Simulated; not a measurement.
# Relaxing random alloy of the zinc-blende GaAs-InAs line, x = 0.5 (64 atoms)

Wanted: the relaxed structure of random alloy of the zinc-blende GaAs-InAs line, x = 0.5 (64 atoms) and its electronic structure.

Program: an electronic-structure code. Level of theory: Kohn-Sham DFT, PBE, PAW (set soft_2), plane waves. Results are calculated unless marked as measured.

### Step 1. Starting point

The cell holds 64 atoms: 16 Ga, 32 As and 16 In. Cell: a = 11.940 Å, b = 11.940 Å, c = 11.940 Å, α = 90.0°, β = 90.0°, γ = 90.0°. It derives from GaAs (zinc-blende GaAs-InAs) and InAs, repeated 2×2×2. Zinc-blende GaAs-InAs: 64 atoms, 16 of 32 Ga sites given to In at random, cell and internal coordinates interpolated linearly between the end members (Vegard's rule); not relaxed, displaced by a Gaussian of 0.02 Å. Lattice constants are starting values near those of PBE.

What the set-up can't give: The host structure and its lattice constant were typed by rule, without a check against the phase diagram. Only the Γ point is sampled in the main run, in a cell whose shortest periodic width is 12 Å.

### Step 2. Single point at the start

The forces at the start show how far the geometry lies from a minimum of this functional.

input.yaml

```yaml
crystal:
  lattice:
    - [11.94, 0.0, 0.0]
    - [0.0, 11.94, 0.0]
    - [0.0, 0.0, 11.94]
  atoms:
    - { symbol: Ga, position: [0.9993, 0.99991, 0.99642] }
    - { symbol: As, position: [0.12775, 0.122, 0.12359] }
    - { symbol: Ga, position: [0.00084, 0.24791, 0.24823] }
    - { symbol: As, position: [0.12348, 0.37592, 0.37884] }
    - { symbol: In, position: [0.25007, 0.99813, 0.2509] }
    - { symbol: As, position: [0.374, 0.12497, 0.37697] }
    - { symbol: In, position: [0.24875, 0.25002, 0.99853] }
    - { symbol: As, position: [0.37474, 0.37543, 0.12334] }
    - { symbol: In, position: [0.99943, 0.9996, 0.49893] }
    - { symbol: As, position: [0.12301, 0.12262, 0.62474] }
    - { symbol: In, position: [0.99955, 0.25374, 0.74592] }
    - { symbol: As, position: [0.12519, 0.37562, 0.87728] }
    - { symbol: Ga, position: [0.25084, 0.99859, 0.75] }
    - { symbol: As, position: [0.37591, 0.12447, 0.87629] }
    - { symbol: In, position: [0.24687, 0.2529, 0.50246] }
    - { symbol: As, position: [0.37444, 0.37602, 0.62508] }
    - { symbol: Ga, position: [0.99861, 0.50015, 0.00168] }
    - { symbol: As, position: [0.12436, 0.62437, 0.12488] }
    - { symbol: In, position: [0.00073, 0.75214, 0.24894] }
    - { symbol: As, position: [0.12585, 0.87536, 0.37189] }
    - { symbol: In, position: [0.2493, 0.49978, 0.24993] }
    - { symbol: As, position: [0.37555, 0.62158, 0.37508] }
    - { symbol: In, position: [0.24886, 0.74759, 0.00088] }
    - { symbol: As, position: [0.37623, 0.87391, 0.12641] }
    - { symbol: Ga, position: [0.99936, 0.50011, 0.49816] }
    - { symbol: As, position: [0.12765, 0.62055, 0.62485] }
    - { symbol: In, position: [0.00116, 0.74659, 0.74968] }
    - { symbol: As, position: [0.12487, 0.87638, 0.87709] }
    - { symbol: Ga, position: [0.24932, 0.49768, 0.75229] }
    - { symbol: As, position: [0.37704, 0.62423, 0.87559] }
    - { symbol: Ga, position: [0.25064, 0.75095, 0.50034] }
    - { symbol: As, position: [0.37736, 0.87209, 0.62674] }
    - { symbol: Ga, position: [0.50064, 0.99964, 0.00197] }
    - { symbol: As, position: [0.62107, 0.12695, 0.12565] }
    - { symbol: Ga, position: [0.4981, 0.25073, 0.24949] }
    - { symbol: As, position: [0.62933, 0.37807, 0.37574] }
    - { symbol: In, position: [0.7488, 0.99902, 0.24946] }
    - { symbol: As, position: [0.87406, 0.12349, 0.37401] }
    - { symbol: In, position: [0.74954, 0.24913, 0.99883] }
    - { symbol: As, position: [0.87344, 0.37927, 0.12253] }
    - { symbol: Ga, position: [0.49829, 0.00072, 0.49946] }
    - { symbol: As, position: [0.62571, 0.12634, 0.62711] }
    - { symbol: Ga, position: [0.50126, 0.24834, 0.75186] }
    - { symbol: As, position: [0.62204, 0.37481, 0.87417] }
    - { symbol: Ga, position: [0.74822, 0.00099, 0.74969] }
    - { symbol: As, position: [0.87671, 0.12252, 0.87642] }
    - { symbol: Ga, position: [0.75083, 0.25021, 0.49762] }
    - { symbol: As, position: [0.87458, 0.37241, 0.62151] }
    - { symbol: Ga, position: [0.50549, 0.50163, 0.003] }
    - { symbol: As, position: [0.62428, 0.62617, 0.12617] }
    - { symbol: In, position: [0.50101, 0.75001, 0.24962] }
    - { symbol: As, position: [0.62153, 0.87602, 0.37571] }
    - { symbol: In, position: [0.75187, 0.49954, 0.25292] }
    - { symbol: As, position: [0.87425, 0.6229, 0.37657] }
    - { symbol: In, position: [0.74922, 0.7479, 0.00021] }
    - { symbol: As, position: [0.87627, 0.8754, 0.12583] }
    - { symbol: Ga, position: [0.50688, 0.50138, 0.50257] }
    - { symbol: As, position: [0.62167, 0.62561, 0.6263] }
    - { symbol: In, position: [0.49939, 0.74853, 0.75066] }
    - { symbol: As, position: [0.62447, 0.87401, 0.87693] }
    - { symbol: In, position: [0.75224, 0.50051, 0.74924] }
    - { symbol: As, position: [0.87586, 0.62639, 0.87606] }
    - { symbol: Ga, position: [0.74757, 0.74943, 0.5006] }
    - { symbol: As, position: [0.87604, 0.87661, 0.62627] }
kpoints:
  mp_grid: { grid: [1, 1, 1] }
hamiltonian:
  xc: pbe
scf:
  occupations: { method: fermi_dirac, width: 0.025 }
output:
  forces: true
```

Started as:

```console
$ dft run input.yaml --threads 4 --pin off --max-ram 8192MiB --backend cpu --events-out ev --progress --plain --runs-dir out
```

Numbers of over 12 decimals in the logs are rounded to 6 here.

The log of the run:

```text
Engine: dft, x86_64-unknown-linux-gnu
Pseudopotentials: kind: paw
Pseudopotential: Ga, paw, valence charge 13, recommended cutoff 420 eV (normal), Ga.paw
Pseudopotential: As, paw, valence charge 15, recommended cutoff 420 eV (normal), As.paw
Pseudopotential: In, paw, valence charge 13, recommended cutoff 420 eV (normal), In.paw
[... 5 lines on functional and potentials left out ...]
Crystal: 64 atoms, lattice volume = 1702.209 Å³
Basis set: ecut = 420 eV, 33371 PW (Γ), exchange–correlation on 160×160×160 points (8 copies of the dense FFT grid, shifted against one another)
Bands: 512, of which v1, the nominal top of the filled ones, is band 448 counted from 1 (447 counted from 0)
Symmetry: 1 space group operations
Space group: P1 (ITA 1), of the structure as read, at distance tolerance 1.2e-4 Å
k-points: 1
[... 7 lines on functional and potentials left out ...]
Initial density: superposition of atomic densities (neutral atoms: chi_scale 0, normalization atom), corrected by the library's trained network
Initial wavefunctions: pseudopotential atomic-orbital guess
Functional: x = pbe(κ = 0.804, μ = 0.219515), c = pbe(β = 0.066725)
SCF iter   1: F=—  HF=-305500.475929 eV  |F-HF|=—  |Δ(HF+E_count)|=         —  Δρ=1.02e-3  dr2=3.26e-2  ethr=1.77e-3  ⟨swp⟩=6.0  Hψ=1902  notcnv=0
preconditioner: auto → LDOS  [insulator: Δε(μ)=0.492 eV  Ē_g=13.387 eV  σ=0.025 eV  W_gap=0.53  n_scr=436 (ndim 8)  ℏωp=21.6 eV  f_vac=0.113  D(μ)=50.70/eV (n_scr^D=364)  ε∞_Penn≈3.6  β→1.0]
SCF iter   2: F=—  HF=-305500.452470 eV  |F-HF|=—  |Δ(HF+E_count)|=   2.35e-2  Δρ=6.22e-4  dr2=7.24e-3  ethr=3.64e-6  ⟨swp⟩=2.0  Hψ=1057  notcnv=0  defer=53
SCF iter   3: F=—  HF=-305500.450451 eV  |F-HF|=—  |Δ(HF+E_count)|=   2.02e-3  Δρ=3.08e-4  dr2=2.01e-3  ethr=8.08e-7  ⟨swp⟩=2.0  Hψ=908  notcnv=0  defer=53
SCF iter   4: F=—  HF=-305500.449590 eV  |F-HF|=—  |Δ(HF+E_count)|=   8.61e-4  Δρ=1.16e-4  dr2=7.23e-4  ethr=2.24e-7  ⟨swp⟩=2.0  Hψ=746  notcnv=0  defer=53
SCF iter   5: F=—  HF=-305500.449475 eV  |F-HF|=—  |Δ(HF+E_count)|=   1.15e-4  Δρ=6.88e-5  dr2=3.14e-4  ethr=8.07e-8  ⟨swp⟩=3.0  Hψ=908  notcnv=0  defer=53
SCF iter   6: F=—  HF=-305500.449402 eV  |F-HF|=—  |Δ(HF+E_count)|=   7.27e-5  Δρ=3.26e-5  dr2=9.18e-5  ethr=3.50e-8  ⟨swp⟩=2.0  Hψ=748  notcnv=0  defer=53
SCF iter   7: F=—  HF=-305500.449193 eV  |F-HF|=—  |Δ(HF+E_count)|=   2.10e-4  Δρ=1.70e-5  dr2=1.06e-5  ethr=1.02e-8  ⟨swp⟩=2.0  Hψ=615  notcnv=0  defer=53
SCF iter   8: F=—  HF=-305500.449191 eV  |F-HF|=—  |Δ(HF+E_count)|=   1.88e-6  Δρ=6.71e-6  dr2=1.56e-6  ethr=1.18e-9  ⟨swp⟩=2.0  Hψ=799  notcnv=0  defer=53
SCF iter   9: F=—  HF=-305500.449191 eV  |F-HF|=—  |Δ(HF+E_count)|=   5.36e-8  Δρ=2.45e-6  dr2=4.92e-7  ethr=1.74e-10  ⟨swp⟩=2.0  Hψ=908  notcnv=0  defer=53
SCF iter  10: F=—  HF=-305500.449191 eV  |F-HF|=—  |Δ(HF+E_count)|=   6.33e-8  Δρ=1.44e-6  dr2=2.35e-7  ethr=5.49e-11  ⟨swp⟩=2.0  Hψ=908  notcnv=0  defer=53
SCF iter  11: F=—  HF=-305500.449191 eV  |F-HF|=—  |Δ(HF+E_count)|=   2.63e-8  Δρ=9.99e-7  dr2=1.01e-7  ethr=2.62e-11  ⟨swp⟩=2.0  Hψ=748  notcnv=0  defer=53
SCF iter  12: F=-305500.449191 eV  HF=-305500.449191 eV  |F-HF|=2.28e-8  |Δ(HF+E_count)|=   1.40e-8  Δρ=7.15e-7  dr2=1.95e-8  ethr=1.12e-11  ⟨swp⟩=3.0  Hψ=1254  notcnv=0
SCF 1 converged in 12 iterations: F = -305500.449191 eV  dr2 = 1.95e-8
  greatest PAW one-centre occupation: 0.999 electrons in one spin orbital (limit 2), on the As atom at site 15 (counted from 0), in its partial waves of l = 2
SCF converged after 12 iterations
Free energy (F): -305500.449191 eV
Harris-Foulkes:  -305500.449191 eV  (|F-HF|=2.28e-8)
Internal energy: -305500.355891 eV  (E = F + TS)
E sigma→0 (E₀):  -305500.402541 eV
Entropy (-TS):   -0.093299 eV (-1.458 meV/atom)
Fermi energy:    7.320221 eV
--- Per-component energies (eV) ---
  E_band       = -10530.479595
  E_kinetic    = 9037.831264
  E_local      = -118032.415529  (includes V_loc(G=0)·N_el)
  E_nonlocal   = -8786.381639
  E_hartree    = 58161.687343
  E_xc         = -7071.915859
  E_vxc        = -5035.055769  (∫ρ·V_xc dr)
  E_paw        = -157043.113914  (= ΣΔE_a)
  E_vpaw       = -4037.825204  (= ΣTr[D̂ρ^β])
  E_aug_tail   = -0.001021  (compensation charges beyond the density's cutoff)
  E_ewald      = -81766.046536
  E_smearing   = -0.093299  (= −TS)
  E_closure    = 0.000000  (closes the sum)
  Σ components = -305500.449191   (vs F -305500.449191, Δ=0.00e0)
--- Forces (eV/Å), atoms counted from 1 ---
  atom   1  Ga     0.10921480    -0.03776136     0.28885852
  atom   2  As    -1.46160270     0.14142787     0.03713149
  atom   3  Ga    -0.01502048     0.14091427    -0.02857582
  atom   4  As    -1.28400362     0.01102903    -0.52666686
  atom   5  In     0.34620445     0.21892127    -0.14081576
  atom   6  As     1.04800857     0.20022002    -0.00480170
  atom   7  In     0.21481192    -0.08597297     0.11822510
  atom   8  As     1.21444450     0.02106329     0.12199025
  atom   9  In     0.04323802    -0.11977590    -0.12122693
  atom  10  As     0.79917056    -0.46473869     0.73926456
  atom  11  In     0.12896563    -0.38744845     0.47313825
  atom  12  As    -0.31737146     1.21699655    -0.22080146
  atom  13  Ga     0.03790000     0.03658424     0.01573730
  atom  14  As     0.55282152    -0.68937182    -0.68816686
[...]
atom  63  Ga     0.09774163     0.13457636     0.02232727
  atom  64  As    -1.36189508    -0.28405887     0.02340613
  max |Σ_I F_I| component: 3.82e-5 eV/Å
```

Elapsed: 33 s, on 4 threads of Intel Xeon Platinum 8259CL at 2.50GHz (Skylake/Cascade Lake), shared host; peak memory 2.6 GiB; 2.1 min of CPU time.

Read from the output:

| Item | Value |
| --- | --- |
| free energy | -305500.4492 eV |
| free energy per atom | -4773.4445 eV/atom |
| SCF cycles | 12 |
| r.m.s. force component | 0.5107 eV/Å |
| longest force | 1.669 eV/Å |
| Fermi energy | 7.32 eV |

The r.m.s. force component of 0.51 eV/Å sets the starting point.

Length of the force by element:

```
element  coordination  atoms  mean length of the force (eV/Å)  spread   least   most
     As           all     32                             1.18   0.268   0.248   1.67
     Ga           all     16                            0.231   0.118   0.055  0.554
     In           all     16                            0.335   0.143  0.0567  0.625
```

### Step 3. Cell and atoms relaxed

Cell and atoms are freed together, to release stress as well as forces.

Changes to input.yaml since step 2:

```diff
@@ -15 +15,5 @@
   forces: true
+relax:
+  f_tol: 0.04
+  max_steps: 150
+  cell: {}
```

The log of the run:

```text
[...]
Crystal: 64 atoms, lattice volume = 1702.209 Å³
Basis set: ecut = 420 eV, 33371 PW (Γ), exchange–correlation on 160×160×160 points (8 copies of the dense FFT grid, shifted against one another)
Bands: 538, of which v1, the nominal top of the filled ones, is band 448 counted from 1 (447 counted from 0)
Symmetry: 1 space group operations
[...]
k-points: 1
[...]
SCF iter   1: F=—  HF=-305500.475543 eV  |F-HF|=—  |Δ(HF+E_count)|=         —  Δρ=1.02e-3  dr2=3.26e-2  ethr=1.77e-3  ⟨swp⟩=6.0  Hψ=2009  notcnv=0
[...]
SCF iter  11: F=-305500.449191 eV  HF=-305500.449191 eV  |F-HF|=9.60e-8  |Δ(HF+E_count)|=   2.61e-8  Δρ=9.92e-7  dr2=9.95e-8  ethr=1.12e-11  ⟨swp⟩=2.0  Hψ=1450  notcnv=0
SCF 1 converged in 11 iterations: F = -305500.449191 eV  dr2 = 9.95e-8
[...]
relax step   1: F+E_penalty+E_count = -305500.44919051 eV  Δ(F+E_penalty+E_count) = +0.000e0 eV  max|allowed force component| = 1.462e0 eV/Å  Δτ_max = 0.0000 Å  P = +1.726 GPa  Ω = 1702.209 Å³  (11 SCF iters, dr2 threshold 1.00e-7 eV, accepted)
[...]
relax step   2: F+E_penalty+E_count = -305503.30788700 eV  Δ(F+E_penalty+E_count) = -2.859e0 eV  max|allowed force component| = 1.756e-1 eV/Å  Δτ_max = 0.1948 Å  P = -0.841 GPa  Ω = 1758.915 Å³  energy of the carried Pulay correction = -1.135e-2 eV  (9 SCF iters, dr2 threshold 6.40e-6 eV, accepted)
[...]
relax step   3: F+E_penalty+E_count = -305503.44140203 eV  Δ(F+E_penalty+E_count) = -1.335e-1 eV  max|allowed force component| = 7.142e-2 eV/Å  Δτ_max = 0.0500 Å  P = +0.035 GPa  Ω = 1729.329 Å³  energy of the carried Pulay correction = -5.476e-3 eV  (8 SCF iters, dr2 threshold 1.93e-6 eV, accepted)
[...]
relax step   4: F+E_penalty+E_count = -305503.43589590 eV  Δ(F+E_penalty+E_count) = +5.506e-3 eV  max|allowed force component| = 8.031e-2 eV/Å  Δτ_max = 0.0278 Å  P = +0.038 GPa  Ω = 1728.519 Å³  energy of the carried Pulay correction = -5.313e-3 eV  (8 SCF iters, dr2 threshold 3.19e-7 eV, rejected (line search))
[...]
relax step   5: F+E_penalty+E_count = -305503.44733566 eV  Δ(F+E_penalty+E_count) = -5.934e-3 eV  max|allowed force component| = 1.720e-2 eV/Å  Δτ_max = 0.0139 Å  P = +0.013 GPa  Ω = 1729.786 Å³  energy of the carried Pulay correction = -5.567e-3 eV  (13 SCF iters, accepted)
[...]
relax step   6: F+E_penalty+E_count = -305503.45138834 eV  Δ(F+E_penalty+E_count) = -4.053e-3 eV  max|allowed force component| = 1.722e-2 eV/Å  Δτ_max = 0.0000 Å  P = +0.013 GPa  Ω = 1729.786 Å³  stress off target by 2.76e-2 GPa  SCF on the basis re-selected at this cell (its energy is not comparable with the rows above)  (6 SCF iters)
basis re-selected at this cell: Δ(F+E_penalty+E_count) = -4.053e-3 eV, ΔP = +0.000 GPa vs the last step (what re-selecting the basis moved, of the pressure what is left beyond the Pulay correction that the steps carried, after the strain that the cell walked since its last selection, [...]
SCF converged after 6 iterations
Free energy (F): -305503.451388 eV
[...]
Internal energy: -305503.366081 eV  (E = F + TS)
E sigma→0 (E₀):  -305503.408734 eV
Entropy (-TS):   -0.085308 eV (-1.333 meV/atom)
Fermi energy:    7.100414 eV
[...]
--- Forces (eV/Å), atoms counted from 1 ---
  atom   1  Ga     0.00046704     0.00845593    -0.01109656
  atom   2  As    -0.00530296    -0.00834087     0.00747274
  atom   3  Ga    -0.00571187     0.01189024    -0.01273123
  atom   4  As    -0.00560919    -0.01291608     0.01500997
  atom   5  In    -0.00243478     0.00252030    -0.00812592
  atom   6  As     0.00430717    -0.00387718     0.00131589
  atom   7  In    -0.00014423     0.00745612     0.00200112
  atom   8  As     0.00769454    -0.00419858     0.00630061
  atom   9  In     0.00299885     0.00186729     0.00072859
  atom  10  As     0.00060096    -0.00933796     0.00426042
  atom  11  In    -0.00497998     0.00648197    -0.00632437
  atom  12  As     0.00260914     0.00519396     0.00656559
  atom  13  Ga     0.00098760     0.00999001    -0.01106057
  atom  14  As     0.00369326    -0.00866348     0.00445120
[...]
atom  63  Ga    -0.00028651     0.01362419    -0.00748309
  atom  64  As    -0.00538190    -0.00252703     0.00315045
  max |Σ_I F_I| component: 2.47e-6 eV/Å
--- Stress (GPa, compression-positive) ---
        0.014462      -0.012017       0.008483
       -0.012017       0.005967       0.001991
        0.008483       0.001991       0.019103
  P = ⅓ Tr σ = 0.0132 GPa (0.132 kbar)
--- Relaxed structure (5 steps of the walk, 4 accepted, 1 SCFs on fresh bases) ---
  F+E_penalty+E_count = -305503.45138834 eV   max|allowed force component| = 1.722e-2 eV/Å   (the final SCF, on the basis selected at the relaxed cell)
  cell:  # Å, volume = 1729.7856 Å³
    - [12.009568, -0.028337, 0.012190]
    - [-0.028337, 11.998788, 0.00304915]
    - [0.012190, 0.00304915, 12.004123]
  atoms:
    - { symbol: Ga, position: [1.000121, 1.003038, 0.997581] }
    - { symbol: As, position: [0.112961, 0.126434, 0.126658] }
    - { symbol: Ga, position: [-0.00231765, 0.252023, 0.249410] }
    - { symbol: As, position: [0.113219, 0.372988, 0.376341] }
[...]
- { symbol: As, position: [0.860602, 0.873759, 0.628004] }
```

It took 3.2 min on 4 threads; peak memory 2.8 GiB.

Relaxation path:

```
step  energy less that of the first step (eV)  largest force component (eV/Å)  pressure (GPa)  volume (Å³)
   1                                   0.0000                          1.4616            1.73      1702.21
   2                                  -2.8587                          0.1756           -0.84      1758.91
   3                                  -2.9922                          0.0714            0.04      1729.33
   4                                  -2.9867                          0.0803            0.04      1728.52
   5                                  -2.9981                          0.0172            0.01      1729.79
  6*                                  -3.0022                          0.0172            0.01      1729.79
```

Relaxation steps marked * repeat the geometry before them on a plane-wave basis chosen anew for their cell, so energy and pressure can jump there. Relaxation step 4 was tried and not accepted.

```
     cell as run  before   after  change
           a (Å)  11.940  12.010  +0.6 %
           b (Å)  11.940  11.999  +0.5 %
           c (Å)  11.940  12.004  +0.5 %
           α (°)   90.00   89.97  -0.0 %
           β (°)   90.00   89.88  -0.1 %
           γ (°)   90.00   90.27  +0.3 %
volume (Å³/atom)   26.60   27.03  +1.6 %
```

The atoms that moved most (Å, as changes of fractional coordinates times the final cell):

```
atom      dx      dy      dz  length
As36  -0.135  -0.117   0.077   0.195
As20   0.091  -0.101   0.134   0.191
As64  -0.185  -0.034   0.021   0.189
 As2  -0.178   0.054   0.037   0.189
As38  -0.004   0.175   0.025   0.177
As32  -0.101   0.110  -0.083   0.171
As22  -0.006   0.020   0.165   0.166
 As6   0.165   0.004  -0.003   0.166
```

The relaxation changed the energy by -46.9 meV/atom, and atoms moved by 0.11 Å r.m.s., 0.20 Å at most.

(Continued in part 2 of 3.)

[Logs are printed without paths, hosts, clocks, repeated set-up lines and the standing remarks that a program may print on its own settings, such as how far it seeks lower states.]

[Hosts, paths, dates, database ids (printed as entryN), source tags and the programs' standing remarks are cut or masked in the printed files.]
